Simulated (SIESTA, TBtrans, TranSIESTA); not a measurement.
# 9 atomic layers of GaAs(001), As-terminated, between Al(100) leads (relaxed at zero bias, lead layers held): electron transport, part 2 of 3

How does 9 atomic layers of GaAs(001), As-terminated, between Al(100) leads (relaxed at zero bias, lead layers held) carry current as the voltage rises? The current runs along the third cell vector; the first and last atoms are layers of the leads.

SIESTA 5.4.2, TranSIESTA 5.4.2 and TBtrans 5.4.2; PBE, numerical atomic orbitals (DZP), PseudoDojo norm-conserving files converted to PSML; Green functions with half-infinite leads (the session's first sound run).

So far. Step 2 (Relaxation with the leads held): The path lists 9 of the run's 10 geometries; the energy of the last one is missing from the table. From the first geometry to the last the energy changes by -1.45 eV. Step 3 (One principal layer of the lead): SIESTA lists orbital radii in bohr. The longest on the lead's atoms, 7.97 bohr, is 4.22 Å, so two such orbitals overlap up to 8.43 Å; the nearest atoms of layers two apart are 10.30 Å apart.

## 4. The junction at zero bias

This step: PBE, numerical atomic orbitals (DZP), PseudoDojo norm-conserving files converted to PSML; open system by non-equilibrium Green functions (TranSIESTA 5.4.2).

System of this step: 9 atomic layers of GaAs(001), As-terminated, between Al(100) leads as built, then relaxed. The cell holds 35 atoms: 26 Al, 5 As and 4 Ga. Cell: a = 4.040 Å, b = 4.040 Å, c = 38.683 Å, α = 90.0°, β = 90.0°, γ = 90.0°. Regions: left electrode layer, 8 atoms (8 Al); scattering region, 19 atoms (10 Al, 5 As and 4 Ga); right electrode layer, 8 atoms (8 Al). The structure's axis is c.

Now the junction itself. A periodic cycle gives a start, then the density is found from Green functions with open boundaries, summed on a complex contour that starts below the deepest valence shell.

DEV.fdf reads:

```
SystemLabel DEV
NumberOfAtoms 35
NumberOfSpecies 3
%block ChemicalSpeciesLabel
  1 13 Al
  2 33 As
  3 31 Ga
%endblock ChemicalSpeciesLabel
LatticeConstant 1.0 Ang
%block LatticeVectors
  4.040000 0.000000 0.000000
  0.000000 4.040000 0.000000
  0.000000 0.000000 38.683338
%endblock LatticeVectors
AtomicCoordinatesFormat Ang
%block AtomicCoordinatesAndAtomicSpecies
  0.000000 0.000000 1.010000 1
  2.020000 2.020000 1.010000 1
  2.020000 0.000000 3.030000 1
  0.000000 2.020000 3.030000 1
  0.000000 0.000000 5.050000 1
  2.020000 2.020000 5.050000 1
  2.020000 0.000000 7.070000 1
  0.000000 2.020000 7.070000 1
  0.000000 0.000000 8.946402 1
  2.020000 2.020000 9.049712 1
  2.020000 0.000000 10.799755 1
  0.000000 2.020000 11.006498 1
  -0.000000 0.000000 12.702723 2
  2.020000 -0.000000 14.206275 3
  2.020000 2.020000 15.584545 2
  -0.000000 2.020000 16.967497 3
  -0.000000 0.000000 18.331600 2
  2.020000 0.000000 19.696124 3
  2.020000 2.020000 21.079318 2
  -0.000000 2.020000 22.459281 3
  0.000000 0.000000 23.966198 2
  2.020000 -0.000000 25.665086 1
  -0.000000 2.020000 25.875072 1
  0.000000 0.000000 27.743632 1
  2.020000 2.020000 27.633921 1
  2.020000 0.000000 29.656561 1
  -0.000000 2.020000 29.650730 1
  0.000000 0.000000 31.613338 1
  2.020000 2.020000 31.613338 1
  2.020000 0.000000 33.633338 1
  0.000000 2.020000 33.633338 1
  0.000000 0.000000 35.653338 1
  2.020000 2.020000 35.653338 1
  2.020000 0.000000 37.673338 1
  0.000000 2.020000 37.673338 1
%endblock AtomicCoordinatesAndAtomicSpecies
XC.Functional GGA
XC.Authors PBE
PAO.BasisSize DZP
PAO.EnergyShift 0.01 Ry
PAO.SplitNorm 0.15
Mesh.Cutoff 250 Ry
ElectronicTemperature 300 K
Spin non-polarized
MaxSCFIterations 200
SCF.MustConverge true
SCF.DM.Tolerance 0.002
SCF.H.Tolerance 0.03 eV
TS.SCF.DM.Tolerance 0.0001
TS.SCF.H.Tolerance 2.205e-04 Ry
SCF.Mixer.Method Pulay
SCF.Mixer.Weight 0.05
SCF.Mixer.History 10
WriteMullikenPop 1
%block kgrid.MonkhorstPack
  6 0 0 0.0
  0 6 0 0.0
  0 0 2 0.0
%endblock kgrid.MonkhorstPack
%block TS.Elecs
  Left
  Right
%endblock TS.Elecs
%block TS.Elec.Left
  HS ELEC.TSHS
  DM-init bulk
  chemical-potential Left
  semi-inf-direction -A3
  electrode-position 1
  bulk true
  Eta 0.0001 eV
  Out-of-core true
  tbt.Out-of-core false
%endblock TS.Elec.Left
%block TS.Elec.Right
  HS ELEC.TSHS
  DM-init bulk
  chemical-potential Right
  semi-inf-direction +A3
  electrode-position end -1
  bulk true
  Eta 0.0001 eV
  Out-of-core true
  tbt.Out-of-core false
%endblock TS.Elec.Right
%block TS.ChemPots
  Left
  Right
%endblock TS.ChemPots
%block TS.ChemPot.Left
  mu V/2
  contour.eq
    begin
      C-Left
      T-Left
    end
%endblock TS.ChemPot.Left
%block TS.Contour.C-Left
  part circle
  from -60.0 eV + V/2 to -10 kT + V/2
  points 40
  method g-legendre
%endblock TS.Contour.C-Left
%block TS.Contour.T-Left
  part tail
  from prev to inf
  points 10
  method g-fermi
%endblock TS.Contour.T-Left
%block TS.ChemPot.Right
  mu -V/2
  contour.eq
    begin
      C-Right
      T-Right
    end
%endblock TS.ChemPot.Right
%block TS.Contour.C-Right
  part circle
  from -60.0 eV - V/2 to -10 kT - V/2
  points 40
  method g-legendre
%endblock TS.Contour.C-Right
%block TS.Contour.T-Right
  part tail
  from prev to inf
  points 10
  method g-fermi
%endblock TS.Contour.T-Right
TS.Elecs.Neglect.Principal true
TS.Contours.Eq.Pole 2.5 eV
%block TS.Contours.nEq
  neq
%endblock TS.Contours.nEq
%block TS.Contour.nEq.neq
  part line
  from -|V|/2 - 5 kT to |V|/2 + 5 kT
  delta 0.02 eV
  method mid-rule
%endblock TS.Contour.nEq.neq
Diag.ParallelOverK true
SaveElectrostaticPotential true
DM.UseSaveDM true
SolutionMethod transiesta
TS.Voltage 0 eV
TS.SCF.dQ.Converge false
TS.Contours.nEq.Eta 0.005 eV
```

Command:

```
$ OMP_NUM_THREADS=1 mpirun -n 4 siesta DEV.fdf > main.scf0.out
```

What it wrote:

```text
[set-up: chosen lines alone; mixer, timer, moment and ruler lines and repeats of a warning are left out throughout]
                           *  WELCOME TO SIESTA  *
reinit: Reading from file DEV.fdf
reinit: System Label: DEV
Semicore shell(s) with 10 electrons included in the valence for As
Semicore shell(s) with 10 electrons included in the valence for Ga
# WARNING: This information might be incomplete!
siesta: System type = bulk
initatomlists: Number of atoms, orbitals, and projectors:     35   500   630
redata: Spin configuration                          = none
redata: Mesh Cutoff                                 =   250.0000 Ry
redata: Max. number of SCF Iter                     =      200
Total number of electrons:   205.000000
siesta: k-grid: Number of k-points = 46
Electrode: Left has very few k-points in the semi-infinite direction, at least 20 is recommended.
ts: Voltage                                         =    0.0000 Volts
ts: Electronic temperature                          =  300.000000 K
ts: Solution method                                 =    BTD
ts:           >> Electrodes <<
ts: >> Left
ts:   Semi-infinite direction for electrode         = negative wrt. E3
ts:   Chemical shift                                =    0.000000 eV
ts:   Electronic temperature                        =  300.000000 K
ts:   Bulk H, S in electrode region                 =    T
ts: >> Right
ts:   Semi-infinite direction for electrode         = positive wrt. E3
ts:   Chemical shift                                =    0.000000 eV
ts:   Electronic temperature                        =  300.000000 K
ts:   Bulk H, S in electrode region                 =    T
ts:            >> Residual contour <<
ts:    Number of poles                              =   16
ts:          >> Equilibrium contour <<
 Left principal cell is perfect!
 Right principal cell is perfect!
Attempting to read DM, EDM from TSDE file... Failed...
Attempting to read DM from file... Failed...
transiesta: Initialization run using siesta
InitMesh: MESH = 40 x 40 x 384 = 614400
InitMesh: Mesh cutoff (required, used) =   250.000   270.931 Ry
[...]
iscf     Eharris(eV)        E_KS(eV)     FreeEng(eV)     dDmax    Ef(eV) dHmax(eV)
   scf:    1   -24124.098659   -24323.190011   -24323.209384  1.733320 -4.428366 97.942050
   scf:    2   -21135.504663   -23443.510394   -23443.544489  0.678362 -6.165606388.999569
   scf:    3   -24335.079189   -24382.086524   -24382.111649  0.595867 -4.556053 16.792573
   scf:    4   -24376.678256   -24381.032431   -24381.057303  0.035603 -4.606741 18.104079
   scf:    5   -24383.080256   -24383.171649   -24383.197274  0.022393 -4.620037 11.606624
   scf:    6   -24384.164410   -24383.841908   -24383.867328  0.014562 -4.696695  4.073227
   scf:    7   -24384.018181   -24383.996112   -24384.021040  0.019003 -4.736044  2.703553
   scf:    8   -24384.195554   -24384.121713   -24384.146733  0.022048 -4.744934  1.713105
   scf:    9   -24384.078870   -24384.125091   -24384.150293  0.021417 -4.756602  4.082628
   scf:   10   -24384.117498   -24384.200594   -24384.225694  0.031821 -4.845865  1.822903
   scf:   11   -24383.708420   -24384.091274   -24384.116935  0.015611 -4.830265  4.931744
   scf:   12   -24384.191527   -24384.229443   -24384.254795  0.007815 -4.866311  0.779314
[... 44 further cycles ...]
ts-scf:   40   -24901.010968   -24901.012311   -24901.012311  0.000256 -4.890253  0.067541
ts-q:         D        E1        C1        E2        C2         dQ
ts-q:   155.064    21.608     2.063    21.608     2.252 -0.140E-01
ts-scf:   41   -24901.028259   -24901.020099   -24901.020099  0.000353 -4.890253  0.064437
ts-q:   155.062    21.608     2.063    21.608     2.252 -0.144E-01
ts-scf:   42   -24901.020067   -24901.020188   -24901.020188  0.000503 -4.890253  0.064615
ts-q:   155.063    21.608     2.063    21.608     2.252 -0.141E-01
ts-scf:   43   -24901.024236   -24901.022130   -24901.022130  0.000363 -4.890253  0.050386
ts-q:   155.063    21.608     2.063    21.608     2.251 -0.145E-01
ts-scf:   44   -24901.010471   -24901.016428   -24901.016428  0.000493 -4.890253  0.042428
ts-q:   155.063    21.608     2.063    21.608     2.252 -0.149E-01
ts-scf:   45   -24901.012551   -24901.014609   -24901.014609  0.000319 -4.890253  0.036437
ts-q:   155.063    21.608     2.063    21.608     2.252 -0.148E-01
ts-scf:   46   -24901.017158   -24901.015871   -24901.015871  0.000327 -4.890253  0.011239
ts-q:   155.064    21.608     2.063    21.608     2.250 -0.143E-01
ts-scf:   47   -24901.016768   -24901.016153   -24901.016153  0.000699 -4.890253  0.004762
ts-q:   155.064    21.608     2.064    21.608     2.251 -0.145E-01
ts-scf:   48   -24901.012252   -24901.014289   -24901.014289  0.000205 -4.890253  0.006878
ts-q:   155.064    21.608     2.064    21.608     2.251 -0.143E-01
ts-scf:   49   -24901.020821   -24901.017465   -24901.017465  0.000175 -4.890253  0.002510
ts-q:   155.063    21.608     2.064    21.608     2.251 -0.145E-01
ts-scf:   50   -24901.013891   -24901.015746   -24901.015746  0.000122 -4.890253  0.001251
ts-q:   155.063    21.608     2.064    21.608     2.251 -0.143E-01
ts-scf:   51   -24901.018173   -24901.016919   -24901.016919  0.000043 -4.890253  0.000861
SCF Convergence by DM+H criterion
max |DM_out - DM_in|         :     0.0000426170
max |H_out - H_in|      (eV) :     0.0008611120
     Q(TS) - Q(dev)          :    -0.0143361635
SCF cycle converged after 51 iterations
[...]
siesta: E_KS(eV) =           -24385.7818
[...]
Max    0.731823    constrained
[...]
Max    0.731823    constrained
[...]
transiesta: Charge distribution, target =    205.00000
Total charge                  [Q]  :    204.98566
Device                        [D]  :    155.06316
Left                          [E1] :    21.60762
Left                 / device [C1] :     2.06409
Right                         [E2] :    21.60762
Right                / device [C2] :     2.25080
Other                         [O]  :      2.39238
Excess charge                [dQ]  : -1.43362E-02
[...]
siesta: Final energy (eV):
siesta:  Band Struct. =   -3981.969613
siesta:       Kinetic =   17823.421904
siesta:       Hartree =   71467.923977
siesta:         Edftu =       0.000000
siesta:       Eso     =       0.000000
siesta:    Ext. field =       0.000000
siesta:         Exch. =   -5888.289665
siesta:         Corr. =    -397.617391
siesta:     Bulk bias =       0.000000
siesta:   Exch.-corr. =   -6285.907056
siesta:  Ion-electron = -160312.604577
siesta:       Ion-ion =   52921.383905
siesta:       Ekinion =       0.000000
siesta: D3 dispersion =       0.000000
siesta:         Total =  -24385.781847
ts:         E-dN  =       0.000000
ts:     Band Stru =   -3558.513514
ts:       Kinetic =   17468.440859
ts:      Ion-elec = -160472.858605
ts:         Total =  -24901.016919
siesta:         Fermi =      -4.890253
[...]
WARNING: BASIS_ENTHALPY and BASIS_HARRIS_ENTHALPY files are deprecated. They will be removed in future releases.
[...]
Job completed
Job completed
```

It took 13 min on 4 MPI ranks of Arm Neoverse V1, shared host; peak memory 1.8 GiB.

Numbers from this step:

- orbitals: 500
- excess charge of the open region: -0.0143 e

The open region is not held to a fixed charge; it ends 0.014 electron under neutrality, which is small.

## 5. T(E) at 0 V

This step: PBE, numerical atomic orbitals (DZP), PseudoDojo norm-conserving files converted to PSML; open system by non-equilibrium Green functions (TBtrans 5.4.2).

T(E) comes from the Green function of the saved Hamiltonian with both leads attached, energy by energy.

TBT.fdf reads:

```
TS.Voltage 0 eV
%block TBT.k
  12 0 0 0.0
  0 12 0 0.0
  0 0 1 0.0
%endblock TBT.k
%block TBT.Contour.line
  from -1.02 eV to 1.02 eV
  delta 0.04 eV
  method mid-rule
%endblock TBT.Contour.line
TBT.T.Bulk true
TBT.DOS.Gf true
TBT.T.Eig 0
TBT.Elecs.Eta 0.0001 eV
%include DEV.fdf
```

Command:

```
$ OMP_NUM_THREADS=1 mpirun -n 4 tbtrans TBT.fdf > main.tbt0.out
```

What it wrote:

```text
[set-up: chosen lines alone; mixer, timer, moment and ruler lines and repeats of a warning are left out throughout]
                           *  WELCOME TO TBtrans  *
reinit: Reading from file TBT.fdf
reinit: System Label: DEV
tbt: Number of transport k-points = 74
tbt: Electronic temperature (reference)             =  300.0000 K
tbt: No applied bias
tbt:           >> Electrodes <<
tbt: >> Left
tbt:   Chemical shift                               =    0.000000 eV
tbt:   Electronic temperature                       =  300.000000 K
tbt:   Electrode self-energy imaginary Eta          =  0.1000E-03 eV
tbt: >> Right
tbt:   Chemical shift                               =    0.000000 eV
tbt:   Electronic temperature                       =  300.000000 K
tbt:   Electrode self-energy imaginary Eta          =  0.1000E-03 eV
ts:              >> TBtrans contour <<
 Left principal cell is perfect!
 Right principal cell is perfect!
Region (19): [A]-device
  [ 9 -- 27 ]
  [ 1 -- 8 ]
  [ 9 -- 14 ]
  [ 28 -- 35 ]
  [ 21 -- 27 ]
Region (3): [TRI] device region
tbt: [memory] sum of electrode and sparse: 24.571 MB
tbt: Estimated file size of DEV.TBT.nc: 7.250 MB
[...]
Currents (ensure entire Fermi function window):
Left -> Right, V [V] / I [A]:  0.00000     V /  0.00000     A
Left -> Right, V [V] / P [W]:  0.00000     V /  0.00000     W
```

The job ended after 2.3 min (4 MPI ranks; peak memory 0.27 GiB).

Numbers from this step:

| Item | Value |
| --- | --- |
| transmission at the Fermi level | 0.08493 |
| open channels of the lead | 3.173 |
| conductance | 0.08620 G₀ |
| conductance per area | 4.09e13 S/m² |

One spin. Transmission against energy, zero at the Fermi level:

```csv
energy (eV),transmission
-1.000,0.0780
-0.920,0.0703
-0.880,0.0671
-0.800,0.0552
-0.720,0.0549
-0.640,0.0571
-0.600,0.0532
-0.520,0.0451
-0.440,0.0659
-0.360,0.0641
-0.320,0.0771
-0.240,0.0894
-0.160,0.0931
-0.120,0.0812
-0.040,0.0830
0.000,0.0849
0.040,0.0828
0.120,0.0999
0.160,0.100
0.240,0.104
0.320,0.115
0.360,0.125
0.440,0.116
0.520,0.118
0.600,0.121
0.640,0.128
0.720,0.159
0.800,0.191
0.880,0.208
0.920,0.201
1.000,0.223
```

At the mean Fermi level; k in fractions of b1, b2. Transmission by k, the first 40 of 74 rows:

| k1 | k2 | weight | t |
| --- | --- | --- | --- |
| -0.4167 | 0 | 0.01389 | 0.3202 |
| -0.3333 | 0 | 0.01389 | 0.312 |
| -0.25 | 0 | 0.01389 | 0.218 |
| -0.1667 | 0 | 0.01389 | 0.2545 |
| -0.08333 | 0 | 0.01389 | 0.6882 |
| 0 | 0 | 0.006944 | 0.5067 |
| 0.5 | 0 | 0.006944 | 5.18e-7 |
| -0.4167 | 0.08333 | 0.01389 | 0.1354 |
| -0.3333 | 0.08333 | 0.01389 | 0.1276 |
| -0.25 | 0.08333 | 0.01389 | 0.01014 |
| -0.1667 | 0.08333 | 0.01389 | 0.01002 |
| -0.08333 | 0.08333 | 0.01389 | 0.109 |
| 0 | 0.08333 | 0.01389 | 0.7432 |
| 0.08333 | 0.08333 | 0.01389 | 0.109 |
| 0.1667 | 0.08333 | 0.01389 | 0.01002 |
| 0.25 | 0.08333 | 0.01389 | 0.01014 |
| 0.3333 | 0.08333 | 0.01389 | 0.1276 |
| 0.4167 | 0.08333 | 0.01389 | 0.1354 |
| 0.5 | 0.08333 | 0.01389 | 0.001727 |
| -0.4167 | 0.1667 | 0.01389 | 0.01474 |
| -0.3333 | 0.1667 | 0.01389 | 0.01262 |
| -0.25 | 0.1667 | 0.01389 | 0.02726 |
| -0.1667 | 0.1667 | 0.01389 | 0.03422 |
| -0.08333 | 0.1667 | 0.01389 | 0.009407 |
| 0 | 0.1667 | 0.01389 | 0.274 |
| 0.08333 | 0.1667 | 0.01389 | 0.009407 |
| 0.1667 | 0.1667 | 0.01389 | 0.03422 |
| 0.25 | 0.1667 | 0.01389 | 0.02726 |
| 0.3333 | 0.1667 | 0.01389 | 0.01262 |
| 0.4167 | 0.1667 | 0.01389 | 0.01474 |
| 0.5 | 0.1667 | 0.01389 | 0.005019 |
| -0.4167 | 0.25 | 0.01389 | 0.009772 |
| -0.3333 | 0.25 | 0.01389 | 0.01011 |
| -0.25 | 0.25 | 0.01389 | 0.01965 |
| -0.1667 | 0.25 | 0.01389 | 0.02684 |
| -0.08333 | 0.25 | 0.01389 | 0.01588 |
| 0 | 0.25 | 0.01389 | 0.2513 |
| 0.08333 | 0.25 | 0.01389 | 0.01588 |
| 0.1667 | 0.25 | 0.01389 | 0.02684 |
| 0.25 | 0.25 | 0.01389 | 0.01965 |

Mulliken DOS an atom, one spin over height of the atomic layer and energy from the Fermi level.

Values in states/eV, 22 rows by 14 columns, each cell a mean:
```
0.223 0.253 0.160 0.165 0.107 0.101 0.085 0.101 0.107 0.163 0.158 0.250 0.272 0.252
0.190 0.235 0.155 0.156 0.090 0.073 0.069 0.073 0.090 0.155 0.157 0.238 0.225 0.198
0.185 0.233 0.154 0.155 0.084 0.067 0.063 0.067 0.084 0.153 0.153 0.233 0.219 0.193
0.168 0.210 0.142 0.139 0.071 0.056 0.051 0.056 0.072 0.138 0.142 0.208 0.187 0.165
0.169 0.208 0.138 0.131 0.064 0.047 0.044 0.047 0.064 0.130 0.138 0.205 0.185 0.162
0.174 0.216 0.141 0.136 0.066 0.042 0.042 0.042 0.066 0.135 0.141 0.212 0.189 0.165
0.177 0.217 0.148 0.149 0.074 0.045 0.042 0.043 0.070 0.144 0.146 0.209 0.188 0.164
0.188 0.216 0.144 0.135 0.067 0.042 0.043 0.041 0.066 0.132 0.141 0.211 0.204 0.175
0.174 0.200 0.141 0.132 0.067 0.039 0.037 0.039 0.068 0.133 0.141 0.198 0.185 0.169
0.187 0.197 0.133 0.114 0.056 0.033 0.033 0.034 0.060 0.121 0.140 0.197 0.203 0.191
0.186 0.209 0.131 0.119 0.065 0.037 0.035 0.032 0.053 0.108 0.131 0.198 0.208 0.196
0.179 0.200 0.121 0.103 0.053 0.032 0.034 0.030 0.049 0.095 0.117 0.190 0.200 0.183
0.162 0.187 0.115 0.093 0.051 0.029 0.030 0.030 0.055 0.096 0.116 0.192 0.196 0.170
0.162 0.188 0.124 0.097 0.052 0.029 0.031 0.029 0.054 0.099 0.124 0.188 0.188 0.158
0.162 0.184 0.123 0.095 0.053 0.030 0.032 0.030 0.054 0.095 0.123 0.180 0.182 0.153
0.170 0.180 0.120 0.086 0.052 0.029 0.031 0.029 0.053 0.090 0.121 0.180 0.198 0.170
0.169 0.173 0.113 0.073 0.045 0.024 0.025 0.024 0.046 0.073 0.113 0.166 0.183 0.154
0.168 0.172 0.115 0.069 0.045 0.023 0.025 0.023 0.045 0.069 0.115 0.172 0.197 0.167
0.159 0.164 0.117 0.069 0.047 0.024 0.027 0.024 0.047 0.068 0.117 0.163 0.180 0.148
0.162 0.163 0.122 0.070 0.050 0.025 0.029 0.025 0.049 0.069 0.121 0.160 0.179 0.149
0.161 0.163 0.128 0.073 0.054 0.028 0.033 0.028 0.054 0.072 0.128 0.161 0.183 0.155
0.159 0.160 0.131 0.072 0.057 0.030 0.037 0.030 0.057 0.072 0.130 0.157 0.181 0.148
```
Columns: height of the atomic layer (Å) from 9.00 to 29.7 (not evenly spaced); rows upwards: energy from the Fermi level (eV) from -1 to 1.

One spin. The open channels of the lead by energy, zero at the Fermi level:

energy (eV), open channels of the lead and a bar from the least value:
```
   -1.000       3.09 ####
   -0.920       3.14 ######
   -0.880       3.14 ######
   -0.800       3.09 ####
   -0.720       3.03 #
   -0.640       3.03 #
   -0.600       3.06 ###
   -0.520       3.01 
   -0.440       3.01 
   -0.360       3.12 #####
   -0.320       3.14 ######
   -0.240       3.20 #########
   -0.160       3.26 ###########
   -0.120       3.26 ###########
   -0.040       3.31 ##############
    0.000       3.17 ########
    0.040       3.23 ##########
    0.120       3.17 ########
    0.160       3.13 ######
    0.240       3.13 ######
    0.320       3.35 ################
    0.360       3.35 ################
    0.440       3.30 #############
    0.520       3.55 #########################
    0.600       3.66 ##############################
    0.640       3.60 ###########################
    0.720       3.66 ##############################
    0.800       3.60 ###########################
    0.880       3.55 #########################
    0.920       3.58 ##########################
    1.000       3.66 ##############################
```

One spin; device region. The density of states, device by energy, zero at the Fermi level; read off at these points:

energy (eV), density of states, device (states/eV) and a bar from the least value:
```
   -1.000       2.20 #
   -0.960       2.24 ##
   -0.880       2.22 #
   -0.840       2.29 ###
   -0.800       2.19 #
   -0.720       2.15 
   -0.680       2.17 
   -0.640       2.26 ##
   -0.560       2.30 ###
   -0.520       2.20 #
   -0.440       2.32 ###
   -0.400       2.51 #######
   -0.360       2.38 ####
   -0.280       2.40 #####
   -0.240       2.44 ######
   -0.200       2.38 ####
   -0.120       2.40 #####
   -0.080       2.48 ######
   -0.040       2.41 #####
    0.000       2.87 ##############
    0.040       2.55 ########
    0.080       2.79 ############
    0.120       2.64 #########
    0.200       2.84 #############
    0.240       2.54 ########
    0.280       2.53 #######
    0.320       2.95 ###############
    0.360       2.78 ############
    0.400       2.72 ###########
    0.440       2.84 #############
    0.520       2.89 ##############
    0.560       2.65 ##########
    0.640       2.66 ##########
    0.680       2.69 ##########
    0.720       2.80 #############
    0.800       3.13 ###################
    0.840       3.01 ################
    0.880       3.20 ####################
    0.960       3.68 #############################
    1.000       3.71 ##############################
```

The conductance is 0.0862 G0. By hand: With G0 = 2e²/h = 77.48 µS, G = 0.0862 × 77.48 µS = 6.68 µS, a resistance of 150 kΩ a cell. Per area that is a resistance of 0.0244 Ω µm².

(Continued in part 3 of 3.)

[Logs are printed without paths, hosts, clocks, repeated set-up lines and the standing remarks that a program may print on its own settings, such as how far it seeks lower states.]

[Hosts, paths, dates, database ids (printed as entryN), source tags and the programs' standing remarks are cut or masked in the printed files.]

[The hand estimate by Mott's formula is printed only where it lies within 25 % of the full integral.]
